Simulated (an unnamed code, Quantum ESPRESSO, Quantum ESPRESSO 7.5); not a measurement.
## STM maps of silicene, 3×3 cell, one Si replaced by B

Wanted: constant-height and constant-current maps of silicene, 3×3 cell, one Si replaced by B.

Calculated with Quantum ESPRESSO 7.5; plane-wave DFT, PBEsol, GBRV ultrasoft pseudopotentials (geometry and cross-check by the unnamed code with PAW datasets; geometry under PBE).

Report form: the programs' logs are mostly left out.

## 1. Set-up

The cell holds 18 atoms: 17 Si and 1 B. Its edges and angles: a = 11.610 Å, b = 11.610 Å, c = 15.450 Å, α = 90.0°, β = 90.0°, γ = 120.0°. It derives from Si. Vacuum lies along c.

This sheet is a model structure: its symmetry is held, and its stability is not tested here.

## 2. Relaxation with the unnamed code

The geometry comes first, from a plane-wave PAW code, so that the later runs on this slab share one structure.

input.yaml reads:

```yaml
crystal:
  lattice:
    - [11.61, 0.0, 0.0]
    - [-5.805, 10.0545549379, 0.0]
    - [0.0, 0.0, 15.45]
  atoms:
    - { symbol: Si, position: [0.2222222222, 0.1111111111, 0.4854368932] }
    - { symbol: Si, position: [0.2222222222, 0.4444444444, 0.4854368932] }
    - { symbol: Si, position: [0.2222222222, 0.7777777778, 0.4854368932] }
    - { symbol: Si, position: [0.5555555556, 0.1111111111, 0.4854368932] }
    - { symbol: Si, position: [0.5555555556, 0.4444444444, 0.4854368932] }
    - { symbol: Si, position: [0.5555555556, 0.7777777778, 0.4854368932] }
    - { symbol: Si, position: [0.8888888889, 0.1111111111, 0.4854368932] }
    - { symbol: Si, position: [0.8888888889, 0.4444444444, 0.4854368932] }
    - { symbol: Si, position: [0.8888888889, 0.7777777778, 0.4854368932] }
    - { symbol: B, position: [0.1111111111, 0.2222222222, 0.5145631068], spin: 1.0 }
    - { symbol: Si, position: [0.1111111111, 0.5555555556, 0.5145631068] }
    - { symbol: Si, position: [0.1111111111, 0.8888888889, 0.5145631068] }
    - { symbol: Si, position: [0.4444444444, 0.2222222222, 0.5145631068] }
    - { symbol: Si, position: [0.4444444444, 0.5555555556, 0.5145631068] }
    - { symbol: Si, position: [0.4444444444, 0.8888888889, 0.5145631068] }
    - { symbol: Si, position: [0.7777777778, 0.2222222222, 0.5145631068] }
    - { symbol: Si, position: [0.7777777778, 0.5555555556, 0.5145631068] }
    - { symbol: Si, position: [0.7777777778, 0.8888888889, 0.5145631068] }
magnetization:
  spin_polarized: true
kpoints:
  mp_grid: { grid: [3, 3, 1] }
hamiltonian:
  xc: pbe
scf:
  occupations: { method: fermi_dirac, width: 0.05 }
  convergence: { dr2_threshold: 1.0e-08 }
relax:
  f_tol: 0.02
output:
  write_potential: true
  write_density: true
  volumetric_format: npy
```

Run with:

```console
$ dft run input.yaml --threads 4 --pin off --max-ram 8192MiB --backend cpu --events-out ev --progress --plain --runs-dir out
```

Wall time 2 min (4 threads of Arm Neoverse V2, shared host); peak memory 2.5 GiB; 7.9 min of CPU time.

Relaxation path:

| step | energy less that of the first step (eV) | largest force component (eV/Å) |
| --- | --- | --- |
| 1 | 0.0000 | 2.3389 |
| 2 | -1.1803 | 1.0753 |
| 3 | -1.3977 | 0.4625 |
| 4 | -1.4345 | 0.0655 |
| 5 | -1.4432 | 0.0124 |

The atoms that moved most (Å):

| atom | dx | dy | dz | length |
| --- | --- | --- | --- | --- |
| Si1 | -0.221 | 0.128 | 0.164 | 0.304 |
| Si2 | 0.000 | -0.256 | 0.164 | 0.304 |
| Si7 | 0.221 | 0.128 | 0.164 | 0.304 |
| B10 | 0.000 | 0.000 | -0.216 | 0.216 |
| Si12 | -0.018 | 0.072 | -0.094 | 0.120 |
| Si18 | 0.018 | 0.072 | -0.094 | 0.120 |
| Si14 | -0.054 | -0.051 | -0.094 | 0.120 |
| Si11 | 0.054 | -0.051 | -0.094 | 0.120 |

The relaxation lowers the energy by 80 meV an atom.

This step gave:

| Item | Value |
| --- | --- |
| free energy | -10952.7557 eV |
| energy at zero smearing | -10952.7198 eV |
| smearing term TS | 0.07189 eV |
| Fermi energy | -2.963 eV |
| symmetry operations | 6 |

## 3. SCF with pw.x

The faces differ, yet the run goes without a dipole correction: the window maps sit close to the surface, but its vacuum levels are no clean work functions.

Level of this step: plane-wave DFT, PBEsol, GBRV ultrasoft pseudopotentials (Quantum ESPRESSO 7.5).

scf.in reads:

```
&control
  prefix = 'scf'
  outdir = './out'
  pseudo_dir = './pseudo'
  calculation = 'scf'
  tprnfor = .true.
/
&system
  ibrav = 0
  nat = 18
  ntyp = 2
  ecutwfc = 40
  ecutrho = 200
  occupations = 'smearing'
  smearing = 'gaussian'
  degauss = 0.01
  nspin = 2
  starting_magnetization(2) = 0.17
/
&electrons
  conv_thr = 1e-07
  mixing_beta = 0.4
  electron_maxstep = 120
  mixing_mode = 'local-TF'
/
ATOMIC_SPECIES
  Si  28.0850  si_pbesol_v1.uspp.F.UPF
  B   10.8100  b_pbesol_v1.4.uspp.F.UPF
CELL_PARAMETERS angstrom
  11.60999999997845 0.00000000000000 0.00000000000000
  -5.80499999998922 10.05455493791867 0.00000000000000
  0.00000000000000 0.00000000000000 15.45000000000000
ATOMIC_POSITIONS crystal
  Si  0.209506921773 0.123826411561 0.496027684645
  Si  0.209506921773 0.419013843546 0.496027684645
  Si  0.221384056650 0.777358694992 0.490138782236
  Si  0.555974638342 0.111949276683 0.490138782236
  Si  0.554259981129 0.443796657231 0.489005027065
  Si  0.555974638342 0.777358694992 0.490138782236
  Si  0.914319489788 0.123826411561 0.496027684645
  Si  0.889536676102 0.443796657231 0.489005027065
  Si  0.889536676102 0.779073352205 0.489005027065
  B   0.111111111111 0.222222222222 0.500599164386
  Si  0.113177479406 0.550460403860 0.508480359197
  Si  0.113177479406 0.896050408879 0.508480359197
  Si  0.437282924454 0.220155853927 0.508480359197
  Si  0.437282924454 0.550460403860 0.508480359197
  Si  0.444444444444 0.888888888889 0.513070105691
  Si  0.782872929473 0.220155853927 0.508480359197
  Si  0.777777777778 0.555555555556 0.509934092904
  Si  0.782872929473 0.896050408879 0.508480359197
K_POINTS automatic
  3 3 1 0 0 0
```

Run with:

```console
$ OMP_NUM_THREADS=1 mpirun -n 4 pw.x -nk 1 -in scf.in > scf.out
```

Numbers from this step:

* free energy: -2284.1896 eV
* energy at zero smearing: -2284.1515 eV
* Fermi energy: -3.019 eV

## 4. Potential by pp.x

The electrostatic potential (plot_num = 11) is written and averaged over planes.

pot.in reads:

```
&inputpp
  prefix = 'scf'
  outdir = './out'
  filplot = 'pot.dat'
  plot_num = 11
/
```

Run with:

```console
$ OMP_NUM_THREADS=1 mpirun -n 4 pp.x -in pot.in > pot.out
```

Numbers from this step:

```
slope of the potential above                                          : -8.49e-4 eV/Å
upper vacuum line continued to the top atoms, over the Fermi level    : 5.198 eV
slope of the potential below                                          : -9.92e-4 eV/Å
lower vacuum line continued to the bottom atoms, over the Fermi level : 5.184 eV
```

Electrostatic potential energy of an electron; zero at the Fermi level. The potential energy, planar mean by z:

| z (Å) | potential energy, planar mean (eV) |
| --- | --- |
| 0.0 | 5.19 |
| 0.5 | 5.19 |
| 1.0 | 5.19 |
| 1.5 | 5.19 |
| 2.0 | 5.19 |
| 2.5 | 5.19 |
| 3.0 | 5.19 |
| 3.5 | 5.19 |
| 4.0 | 5.18 |
| 4.5 | 5.18 |
| 5.0 | 5.14 |
| 5.5 | 5.02 |
| 6.0 | 4.53 |
| 6.5 | 2.72 |
| 7.0 | -3.30 |
| 7.5 | -13.4 |
| 8.0 | -12.6 |
| 8.5 | -2.39 |
| 9.0 | 3.03 |
| 9.5 | 4.63 |
| 10.0 | 5.05 |
| 10.5 | 5.16 |
| 11.0 | 5.19 |
| 11.5 | 5.19 |
| 12.0 | 5.19 |
| 12.5 | 5.19 |
| 13.0 | 5.19 |
| 13.5 | 5.19 |
| 14.0 | 5.19 |
| 14.5 | 5.19 |
| 15.0 | 5.19 |

The vacuum is flat to 1.0 meV/Å, so its level is well defined. Inside the slab the curve depends on the local part of the pseudopotentials; only the vacuum level has a meaning of its own.

## 5. Denser mesh at fixed density

An energy window needs more k-points and empty bands than the ground state, and tightly converged tails in the vacuum.

nscf.in is the input of step 3 with these lines changed:

```diff
@@ -1,7 +1,6 @@
 &control
-  prefix = 'scf'
+  prefix = 'nscf'
   outdir = './out'
   pseudo_dir = './pseudo'
-  calculation = 'scf'
-  tprnfor = .true.
+  calculation = 'nscf'
 /
@@ -16,2 +15,3 @@
   degauss = 0.01
+  nbnd = 52
   nspin = 2
@@ -20,3 +20,3 @@
 &electrons
-  conv_thr = 1e-07
+  conv_thr = 1e-09
   mixing_beta = 0.4
@@ -24,2 +24,3 @@
   mixing_mode = 'local-TF'
+  diago_full_acc = .true.
 /
@@ -52,2 +53,2 @@
 K_POINTS automatic
-  3 3 1 0 0 0
+  5 5 1 0 0 0
```

Run with:

```console
$ cp -r out/scf.save out/nscf.save
$ cp out/scf.xml out/nscf.xml
$ OMP_NUM_THREADS=1 mpirun -n 4 pw.x -nk 1 -in nscf.in > nscf.out
```

Numbers from this step:

| Quantity | Value |
| --- | --- |
| Fermi energy | -2.885 eV |

[end of part 1 of 3]

[Logs are printed without paths, hosts, clocks, repeated set-up lines and the standing remarks that a program may print on its own settings, such as how far it seeks lower states.]

[Hosts, paths, dates, database ids (printed as entryN), source tags and the programs' standing remarks are cut or masked in the printed files.]

[Maps of the electrostatic potential energy from the unnamed code leave out the sawtooth potential of an applied field or a dipole correction, so their vacuum need not be flat; planar profiles and work functions include it.]
